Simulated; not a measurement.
# Changed inputs in constrained RPA: KNiF3 (cubic perovskite) (Pm-3m)

Aim: hold the target of a cRPA run on KNiF3 (cubic perovskite) (Pm-3m) and move one thing at a time.

Program: an electronic-structure code. Level of theory: constrained RPA on LDA, plane waves, PAW. Results are calculated unless marked as measured.

## 1. Set-up

The structure is cubic, space group Pm-3m (No. 221). The conventional cell has a = 3.875 Å, b = 3.875 Å, c = 3.875 Å, α = 90.00°, β = 90.00°, γ = 90.00°. Nearest to K lie 12 F at 2.74 Å. Nearest to Ni lie 6 F at 1.94 Å. F has 2 Ni at 1.94 Å and 4 K at 2.74 Å nearest. Farther neighbours and most contacts between anions are not listed.

As a file:

```cif
data_structure
_symmetry_space_group_name_H-M 'Pm-3m'
_symmetry_Int_Tables_number 221
_cell_length_a 3.8750
_cell_length_b 3.8750
_cell_length_c 3.8750
_cell_angle_alpha 90.000
_cell_angle_beta 90.000
_cell_angle_gamma 90.000
_cell_volume 58.18
loop_
_atom_site_label
_atom_site_type_symbol
_atom_site_symmetry_multiplicity
_atom_site_Wyckoff_symbol
_atom_site_fract_x
_atom_site_fract_y
_atom_site_fract_z
_atom_site_occupancy
K1 K 1 a 0.00000 0.00000 0.00000 1
Ni1 Ni 1 b 0.50000 0.50000 0.50000 1
F1 F 3 c 0.00000 0.50000 0.50000 1
```

The structure was relaxed with LDA. The structure type comes from a generator and need not be one that this composition takes. The structure was generated from a model, not taken from a measurement. The runs that relaxed it are not among those shown. The program's search for lower electronic states was switched off, so nothing shows that the state found is the lowest. The default PAW set here is soft_2. Its files were made with PBE.

## 2. Base: Ni d, bands v4 to c1, 4×4×4 mesh, medium accuracy

Constrained RPA screens the interaction with every transition except those inside the target bands, which a later many-body model would treat itself.

Contents of input.yaml:

```yaml
crystal:
  lattice:
    - [0.0, -3.87496653, 0.0]
    - [0.0, 0.0, 3.87496653]
    - [-3.87496653, 0.0, 0.0]
  atoms:
    - { symbol: K, position: [0.0, 0.0, 0.0] }
    - { symbol: Ni, position: [0.5, 0.5, 0.5] }
    - { symbol: F, position: [0.5, 0.5, 0.0] }
    - { symbol: F, position: [0.5, 0.0, 0.5] }
    - { symbol: F, position: [0.0, 0.5, 0.5] }
kpoints:
  mp_grid: { grid: [6, 6, 6] }
hamiltonian:
  xc: lda
scf:
  occupations: { method: gaussian, width: 0.08 }
  n_extra_bands: 19
  max_iter: 150
  lower_state_search: "off"
output:
  crpa:
    kmesh: [4, 4, 4]
    target_bands: [v4, c1]
    projections: [{ species: Ni, l: d, shell: 3 }]
  local_orbitals:
    kmesh: [8, 8, 8]
    orbitals: [{ species: Ni, l: d, shell: 3 }]
    window: { bands: [v4, c1] }
    seedname: lo
```

On the command line:

```sh
dft run input.yaml --threads 4 --pin off --max-ram 9216MiB --backend cpu --events-out ev --progress --plain --runs-dir out
```

Numbers of over 12 decimals in the logs are rounded to 6 here.

Log:

```text
scf.n_extra_bands = 19 over 24 filled bands (N_el = 48.0): the run solves 43 bands
Engine: dft, x86_64-unknown-linux-gnu
Pseudopotentials: kind: paw
Pseudopotential: K, paw, valence charge 9, recommended cutoff 420 eV (normal), K.paw
Pseudopotential: Ni, paw, valence charge 18, recommended cutoff 420 eV (normal), Ni.paw
Pseudopotential: F, paw, valence charge 7, recommended cutoff 420 eV (normal), F.paw
Functional definition: SPW92
  exchange = slater_x
  correlation = pw_c
Crystal: 5 atoms, lattice volume = 58.184 Å³
Basis set: ecut = 420 eV, 1141 PW (Γ)
Bands: 43, of which v1, the nominal top of the filled ones, is band 24 counted from 1 (23 counted from 0)
Symmetry: 48 space group operations
Space group: Pm-3m (ITA 221), of the structure as read, at distance tolerance 3.9e-5 Å
k-points: 20 of 216
Non-local potential: K, projectors of the file, l = 0: 3, l = 1: 2, l = 2: 2
Non-local potential: Ni, projectors of the file, l = 0: 3, l = 1: 2, l = 2: 3, l = 3: 1
Non-local potential: F, projectors of the file, l = 0: 2, l = 1: 2, l = 2: 1
PAW form: soft (Blöchl's): semilocal exchange-correlation on the pseudo side does not see the compensation charge
PAW frozen core: K, regenerated for the run's functional, and the local potential with it (the file was generated under x = pbe(κ = 0.804, μ = 0.219515), c = pbe(β = 0.066725))
PAW frozen core: Ni, regenerated for the run's functional, and the local potential with it (the file was generated under x = pbe(κ = 0.804, μ = 0.219515), c = pbe(β = 0.066725))
PAW frozen core: F, regenerated for the run's functional, and the local potential with it (the file was generated under x = pbe(κ = 0.804, μ = 0.219515), c = pbe(β = 0.066725))
PAW one-centre angular grid: K, 110 points (default); XC on 64 Gauss nodes
PAW one-centre angular grid: Ni, 590 points (default); XC on 64 Gauss nodes
PAW one-centre angular grid: F, 110 points (default); XC on 64 Gauss nodes
Initial density: superposition of atomic densities (neutral atoms: chi_scale 0, normalization atom), corrected by the library's trained network
Initial wavefunctions: pseudopotential atomic-orbital guess
Functional: x = slater, c = lda
SCF iter   1: F=—  HF=-9653.242669 eV  |F-HF|=—  |Δ(HF+E_count)|=         —  Δρ=2.36e-2  dr2=1.95e-1  ethr=1.77e-3  ⟨swp⟩=5.5  Hψ=3778  notcnv=0  defer=155
preconditioner: auto → LDOS  [insulator: Δε(μ)=0.138 eV  Ē_g=22.511 eV  σ=0.080 eV  W_gap=0.63  n_scr=18 (ndim 8)  ℏωp=30.8 eV  f_vac=0.045  D(μ)=1.60/eV (n_scr^D=6)  ε∞_Penn≈2.9  β→1.0]
SCF iter   2: F=—  HF=-9653.311553 eV  |F-HF|=—  |Δ(HF+E_count)|=   6.89e-2  Δρ=3.51e-2  dr2=3.65e-1  ethr=4.07e-4  ⟨swp⟩=2.4  Hψ=1648  notcnv=0  defer=240
[...]
NSCF: frozen V_eff on 38 k-points
NSCF: frozen V_eff on 10 k-points
[...]
cRPA screening: q 1/64
cRPA screening: q 2/64
cRPA screening: q 8/64 (q-point 3)
cRPA screening: q 11/64 (q-point 6)
cRPA screening: q 23/64 (q-point 7)
cRPA screening: q 35/64 (q-point 11)
cRPA screening: q 38/64 (q-point 22)
cRPA screening: q 46/64 (q-point 23)
cRPA screening: q 58/64 (q-point 27)
cRPA screening: q 64/64 (q-point 43)
SCF converged after 7 iterations
Free energy (F): -9653.177155 eV
Harris-Foulkes:  -9653.177155 eV  (|F-HF|=7.80e-8)
Internal energy: -9653.172080 eV  (E = F + TS)
E sigma→0 (E₀):  -9653.174618 eV
Entropy (-TS):   -0.005075 eV (-1.015 meV/atom)
Fermi energy:    8.098914 eV
--- Per-component energies (eV) ---
  E_band       = -574.384806
  E_kinetic    = 1150.935071
  E_local      = -6958.817177  (includes V_loc(G=0)·N_el)
  E_nonlocal   = 890.909964
  E_hartree    = 2840.534933
  E_xc         = -450.470836
  E_vxc        = -574.523848  (∫ρ·V_xc dr)
  E_paw        = -2872.411627  (= ΣΔE_a)
  E_vpaw       = -763.984778  (= ΣTr[D̂ρ^β])
  E_aug_tail   = 0.006208  (compensation charges beyond the density's cutoff)
  E_ewald      = -4254.889992
  E_core_change = 1.031376  (= ΣΔE_core)
  E_smearing   = -0.005075  (= −TS)
  E_closure    = -0.000000  (closes the sum)
  Σ components = -9653.177155   (vs F -9653.177155, Δ=0.00e0)
--- Band table (eV; the first three rows and the last of 20) ---
  k-point 0: bands = [... 20 lower, 6.6496, 6.6496, 6.6496, 7.1238, 7.1238, 11.6270, 14.4739, 14.4739, ... 15 higher]
  k-point 1: bands = [... 20 lower, 6.6557, 6.8424, 6.8424, 7.1245, 7.4941, 12.1637, 14.7420, 14.8136, ... 15 higher]
  k-point 2: bands = [... 20 lower, 6.6678, 7.1260, 7.1842, 7.1842, 8.0208, 13.4927, 15.3067, 15.3890, ... 15 higher]
  k-point 19: bands = [... 20 lower, 7.6678, 7.6678, 7.6678, 9.4425, 9.4425, 14.9497, 14.9497, 14.9497, ... 15 higher]
--- cRPA (band scheme, projected local orbitals): target bands 21..25 (1-based), 5 Wannier function(s), 4×4×4 mesh, 50 bands' worth read of 55 solved, ecut_chi 136.0 eV, v(q+G=0) probe_charge, pair densities all_electron ---
  bands read: the sum over 50 bands ends inside a degenerate multiplet in 1 slot, whose members it reads at an even weight; the widest, k=42: bands 49 to 51 (counted from 1) at 2/3 each
  χ-basis size per q: N_G = 203..228
  window electrons = 8.0000, filled by tetrahedron_uncorrected; constrained ε̄⁻¹(q = 0, 0) head = 0.422019; min gauge Gram eig = 0.6774
  Kanamori averages over each shell's own Wannier functions (sites counted from 0, functions from 1):
    Site 1, 3D, 5 of 5 d orbitals (Wannier functions 1, 2, 3, 4, 5; wannier90's mr 1, 2, 3, 4, 5):
      screened: U = 8.2305 eV, U' = 6.9309 eV, J = 0.6487 eV
      screened d-shell averages: U_bar = F0 = 7.1908 eV, J_bar = 0.9086 eV
      screened, to within: U = 2.8e-2 eV, U' = 2.8e-2 eV, J = 1.1e-3 eV
      screened d-shell averages, to within: U_bar = 2.6e-2 eV, J_bar = 1.6e-3 eV
      bare: V = 23.2728 eV, V' = 21.6645 eV, J = 0.7809 eV
      bare d-shell averages: V_bar = F0 = 21.9861 eV, J_bar = 1.1026 eV
  Hermiticity witness max|P − P†| over intra, direct and exchange elements: 2.31e-14 eV (screened), 7.11e-15 eV (bare)
  Reality witness max|Im| over intra, direct and exchange elements: 1.98e-18 eV (screened), 7.99e-19 eV (bare)
```

It took 83 s on 4 threads of Intel Xeon Platinum 8259CL at 2.50GHz (Skylake/Cascade Lake), shared host; peak memory 0.62 GiB.

In the SCF lines HF is the Harris–Foulkes energy and dr2 the Hartree energy of the density residual, in eV; the loop may stop once dr2 is under the threshold and the program's other checks hold. Hψ counts applications of the Hamiltonian.

This step gave:

| Item | Value |
| --- | --- |
| U | 8.231 eV |
| U prime (inter-orbital) | 6.931 eV |
| J | 0.6487 eV |
| bare V | 23.27 eV |
| bare J | 0.7809 eV |
| stated bound on U | 0.02764 eV |
| U over bare V | 0.3537 |
| electrons in the window | 8.000 |
| head of the constrained inverse dielectric matrix | 0.4220 |
| least eigenvalue of the projection's overlap | 0.6774 |
| target functions | 5 |
| bands in the sums | 50 |
| r.m.s. miss of the model bands | 1.05e-4 eV |
| width of the target bands | 2.793 eV |
| weight of the projected orbitals in the window | 0.8658 |

On the Ni d shell, screening brings the on-site interaction from 23.3 eV down to U = 8.23 eV.

## 3. Changed: 6×6×6 mesh

input.yaml, as its differences from that of step 2:

```diff
@@ -22,9 +22,4 @@
   crpa:
-    kmesh: [4, 4, 4]
+    kmesh: [6, 6, 6]
     target_bands: [v4, c1]
     projections: [{ species: Ni, l: d, shell: 3 }]
-  local_orbitals:
-    kmesh: [8, 8, 8]
-    orbitals: [{ species: Ni, l: d, shell: 3 }]
-    window: { bands: [v4, c1] }
-    seedname: lo
```

Log:

```text
[...]
Crystal: 5 atoms, lattice volume = 58.184 Å³
Basis set: ecut = 420 eV, 1141 PW (Γ)
Bands: 43, of which v1, the nominal top of the filled ones, is band 24 counted from 1 (23 counted from 0)
Symmetry: 48 space group operations
[...]
k-points: 20 of 216
[...]
SCF iter   1: F=—  HF=-9653.242669 eV  |F-HF|=—  |Δ(HF+E_count)|=         —  Δρ=2.36e-2  dr2=1.95e-1  ethr=1.77e-3  ⟨swp⟩=5.5  Hψ=3778  notcnv=0  defer=155
[...]
SCF iter   7: F=-9653.177155 eV  HF=-9653.177155 eV  |F-HF|=7.80e-8  |Δ(HF+E_count)|=   9.43e-8  Δρ=1.36e-5  dr2=8.39e-8  ethr=2.08e-10  ⟨swp⟩=9.3  Hψ=4080  notcnv=0
SCF 1 converged in 7 iterations: F = -9653.177155 eV  dr2 = 8.39e-8
[...]
NSCF: frozen V_eff on 20 k-points
[...]
cRPA screening: q 1/216
cRPA screening: q 2/216
cRPA screening: q 8/216 (q-point 3)
cRPA screening: q 14/216 (q-point 4)
cRPA screening: q 17/216 (q-point 8)
[...]
E sigma→0 (E₀):  -9653.174618 eV
Entropy (-TS):   -0.005075 eV (-1.015 meV/atom)
Fermi energy:    8.098914 eV
[...]
--- Band table (eV; the first three rows and the last of 20) ---
  k-point 0: bands = [... 20 lower, 6.6496, 6.6496, 6.6496, 7.1238, 7.1238, 11.6270, 14.4739, 14.4739, ... 15 higher]
  k-point 1: bands = [... 20 lower, 6.6557, 6.8424, 6.8424, 7.1245, 7.4941, 12.1637, 14.7420, 14.8136, ... 15 higher]
  k-point 2: bands = [... 20 lower, 6.6678, 7.1260, 7.1842, 7.1842, 8.0208, 13.4927, 15.3067, 15.3890, ... 15 higher]
  k-point 19: bands = [... 20 lower, 7.6678, 7.6678, 7.6678, 9.4425, 9.4425, 14.9497, 14.9497, 14.9497, ... 15 higher]
[...]
χ-basis size per q: N_G = 196..228
[...]
screened: U = 8.2766 eV, U' = 6.9773 eV, J = 0.6484 eV
      screened d-shell averages: U_bar = F0 = 7.2372 eV, J_bar = 0.9083 eV
      screened, to within: U = 2.8e-2 eV, U' = 2.8e-2 eV, J = 1.1e-3 eV
      screened d-shell averages, to within: U_bar = 2.7e-2 eV, J_bar = 1.5e-3 eV
      bare: V = 23.2496 eV, V' = 21.6420 eV, J = 0.7804 eV
      bare d-shell averages: V_bar = F0 = 21.9635 eV, J_bar = 1.1020 eV
[...]
[key lines of the parts left out:]
SCF converged after 7 iterations
Free energy (F): -9653.177155 eV
```

Wall time 8.1 min (4 threads); peak memory 0.82 GiB.

Numbers from this step:

```yaml
u: 8.277 eV
u_prime_inter_orbital: 6.977 eV
j: 0.6484 eV
bare_v: 23.25 eV
bare_j: 0.7804 eV
stated_bound_on_u: 0.02779 eV
u_over_bare_v: 0.3560
electrons_in_the_window: 8.000
head_of_the_constrained_inverse_dielectric_matrix: 0.4208
least_eigenvalue_of_the_projection_s_overlap: 0.6774
target_functions: 5
bands_in_the_sums: 50
width_of_the_target_bands: 2.793 eV
weight_of_the_projected_orbitals_in_the_window: 0.8658
```

On the Ni d shell, screening brings the on-site interaction from 23.2 eV down to U = 8.28 eV.

## 4. Changed: 2×2×2 mesh

input.yaml, as its differences from that of step 3:

```diff
@@ -22,3 +22,3 @@
   crpa:
-    kmesh: [6, 6, 6]
+    kmesh: [2, 2, 2]
     target_bands: [v4, c1]
```

Log:

```text
[...]
Crystal: 5 atoms, lattice volume = 58.184 Å³
Basis set: ecut = 420 eV, 1141 PW (Γ)
Bands: 43, of which v1, the nominal top of the filled ones, is band 24 counted from 1 (23 counted from 0)
Symmetry: 48 space group operations
[...]
k-points: 20 of 216
[...]
χ-basis size per q: N_G = 203..228
[...]
screened: U = 8.7604 eV, U' = 7.4333 eV, J = 0.6616 eV
      screened d-shell averages: U_bar = F0 = 7.6988 eV, J_bar = 0.9271 eV
      screened, to within: U = 2.2e-2 eV, U' = 2.2e-2 eV, J = 1.1e-3 eV
      screened d-shell averages, to within: U_bar = 2.0e-2 eV, J_bar = 1.6e-3 eV
      bare: V = 23.7023 eV, V' = 22.0733 eV, J = 0.7952 eV
      bare d-shell averages: V_bar = F0 = 22.3991 eV, J_bar = 1.1210 eV
[...]
[key lines of the parts left out:]
SCF converged after 7 iterations
Free energy (F): -9653.177155 eV
Fermi energy:    8.098914 eV
```

Run time: 9.9 s. Hardware: 4 threads; peak memory 0.53 GiB; 32 s of CPU time.

This step gave:

| Item | Value |
| --- | --- |
| U | 8.760 eV |
| U prime (inter-orbital) | 7.433 eV |
| J | 0.6616 eV |
| bare V | 23.70 eV |
| bare J | 0.7952 eV |
| stated bound on U | 0.02136 eV |
| U over bare V | 0.3696 |
| electrons in the window | 8.000 |
| head of the constrained inverse dielectric matrix | 0.4013 |
| least eigenvalue of the projection's overlap | 0.6774 |
| target functions | 5 |
| bands in the sums | 50 |
| width of the target bands | 2.793 eV |
| weight of the projected orbitals in the window | 0.8658 |

On the Ni d shell, screening brings the on-site interaction from 23.7 eV down to U = 8.76 eV.

## 5. Changed: accuracy high

input.yaml, as its differences from that of step 4:

```diff
@@ -22,4 +22,5 @@
   crpa:
-    kmesh: [2, 2, 2]
+    kmesh: [4, 4, 4]
     target_bands: [v4, c1]
     projections: [{ species: Ni, l: d, shell: 3 }]
+    accuracy: high
```

Log:

```text
[...]
Crystal: 5 atoms, lattice volume = 58.184 Å³
Basis set: ecut = 420 eV, 1141 PW (Γ)
Bands: 43, of which v1, the nominal top of the filled ones, is band 24 counted from 1 (23 counted from 0)
Symmetry: 48 space group operations
[...]
k-points: 20 of 216
[...]
χ-basis size per q: N_G = 203..228
[...]
screened: U = 8.2326 eV, U' = 6.9327 eV, J = 0.6488 eV
      screened d-shell averages: U_bar = F0 = 7.1927 eV, J_bar = 0.9088 eV
      screened, to within: U = 1.3e-3 eV, U' = 1.3e-3 eV, J = 1.1e-4 eV
      screened d-shell averages, to within: U_bar = 1.1e-3 eV, J_bar = 1.5e-4 eV
      bare: V = 23.2728 eV, V' = 21.6645 eV, J = 0.7809 eV
      bare d-shell averages: V_bar = F0 = 21.9861 eV, J_bar = 1.1026 eV
[...]
[key lines of the parts left out:]
SCF converged after 7 iterations
Free energy (F): -9653.177155 eV
Fermi energy:    8.098914 eV
```

It took 2.2 min on 4 threads; peak memory 0.69 GiB.

Numbers from this step:

```
U                                                 : 8.233 eV
U prime (inter-orbital)                           : 6.933 eV
J                                                 : 0.6488 eV
bare V                                            : 23.27 eV
bare J                                            : 0.7809 eV
stated bound on U                                 : 0.001233 eV
U over bare V                                     : 0.3537
electrons in the window                           : 8.000
head of the constrained inverse dielectric matrix : 0.4220
least eigenvalue of the projection's overlap      : 0.6774
target functions                                  : 5
bands in the sums                                 : 50
width of the target bands                         : 2.793 eV
weight of the projected orbitals in the window    : 0.8658
```

On the Ni d shell, screening brings the on-site interaction from 23.3 eV down to U = 8.23 eV.

## 6. Changed: smooth pair densities

input.yaml, as its differences from that of step 5:

```diff
@@ -25,2 +25,2 @@
     projections: [{ species: Ni, l: d, shell: 3 }]
-    accuracy: high
+    pair_densities: pseudo
```

Log:

```text
[...]
Crystal: 5 atoms, lattice volume = 58.184 Å³
Basis set: ecut = 420 eV, 1141 PW (Γ)
Bands: 43, of which v1, the nominal top of the filled ones, is band 24 counted from 1 (23 counted from 0)
Symmetry: 48 space group operations
[...]
k-points: 20 of 216
[...]
screened, to within: U = 4.7e-3 eV, U' = 4.7e-3 eV, J = 2.3e-4 eV
      screened d-shell averages, to within: U_bar = 4.3e-3 eV, J_bar = 3.1e-4 eV
      screened, sum over states alone: U = 9.4621 eV, U' = 7.9126 eV, J = 0.7616 eV
      screened d-shell averages, sum over states alone: U_bar = F0 = 8.2225 eV, J_bar = 1.0715 eV
      bare: V = 23.2728 eV, V' = 21.6645 eV, J = 0.7809 eV
      bare d-shell averages: V_bar = F0 = 21.9861 eV, J_bar = 1.1026 eV
[...]
[key lines of the parts left out:]
SCF converged after 7 iterations
Free energy (F): -9653.177155 eV
Fermi energy:    8.098914 eV
```

It took 1.7 min on 4 threads; peak memory 0.55 GiB; 6 min of CPU time.

This step gave:

* U: 8.324 eV
* U prime (inter-orbital): 6.919 eV
* J: 0.7036 eV
* bare V: 23.27 eV
* bare J: 0.7809 eV
* stated bound on U: 0.004619 eV
* U over bare V: 0.3577
* electrons in the window: 8.000
* head of the constrained inverse dielectric matrix: 0.4228
* least eigenvalue of the projection's overlap: 0.6774
* target functions: 5
* bands in the sums: 50
* width of the target bands: 2.793 eV
* weight of the projected orbitals in the window: 0.8658

On the Ni d shell, screening brings the on-site interaction from 23.3 eV down to U = 8.32 eV.

## 7. Changed: a keyword of another program

input.yaml, as its differences from that of step 6:

```diff
@@ -25,2 +25,2 @@
     projections: [{ species: Ni, l: d, shell: 3 }]
-    pair_densities: pseudo
+    LDISENTANGLED: 1
```

Log:

```text
Error: YAML parse error: error: line 26 column 5: unknown field `LDISENTANGLED`, expected one of accuracy, bounded_pairs, pair_densities, n_empty_bands, n_guard_bands, ecut_chi, kmesh, target_bands, projections
  --> <input>:26:5
   |
24 |     target_bands: [v4, c1]
25 |     projections: [{ species: Ni, l: d, shell: 3 }]
26 |     LDISENTANGLED: 1
   |     ^ unknown field `LDISENTANGLED`, expected one of accuracy, bounded_pairs, pair_densities, n_empty_bands, n_guard_bands, ecut_chi, kmesh, target_bands, projections
```

It took 0.03 s on 4 threads; peak memory 0.03 GiB.

The program refused the input before any cycle.

The program's message: “Error: YAML parse error: error: line 26 column 5: unknown field `LDISENTANGLED`, expected one of accuracy, bounded_pairs, pair_densities, n_empty_bands, n_guard_bands, ecut_chi, kmesh, target_bands, p …”

The fault put into this input: a keyword of another program.

(Part 1 of 2 ends here.)

[Paths, hosts, dates, memory and timing lines, banners, echoed tables and standing remarks are left out of the program output.]

[Logs are printed without paths, hosts, clocks, repeated set-up lines and the standing remarks that a program may print on its own settings, such as how far it seeks lower states.]

[Runs of the session that timed out or met a known fault of the program may be left out.]

[Hosts, paths, dates, database ids (printed as entryN), source tags and the programs' standing remarks are cut or masked in the printed files.]
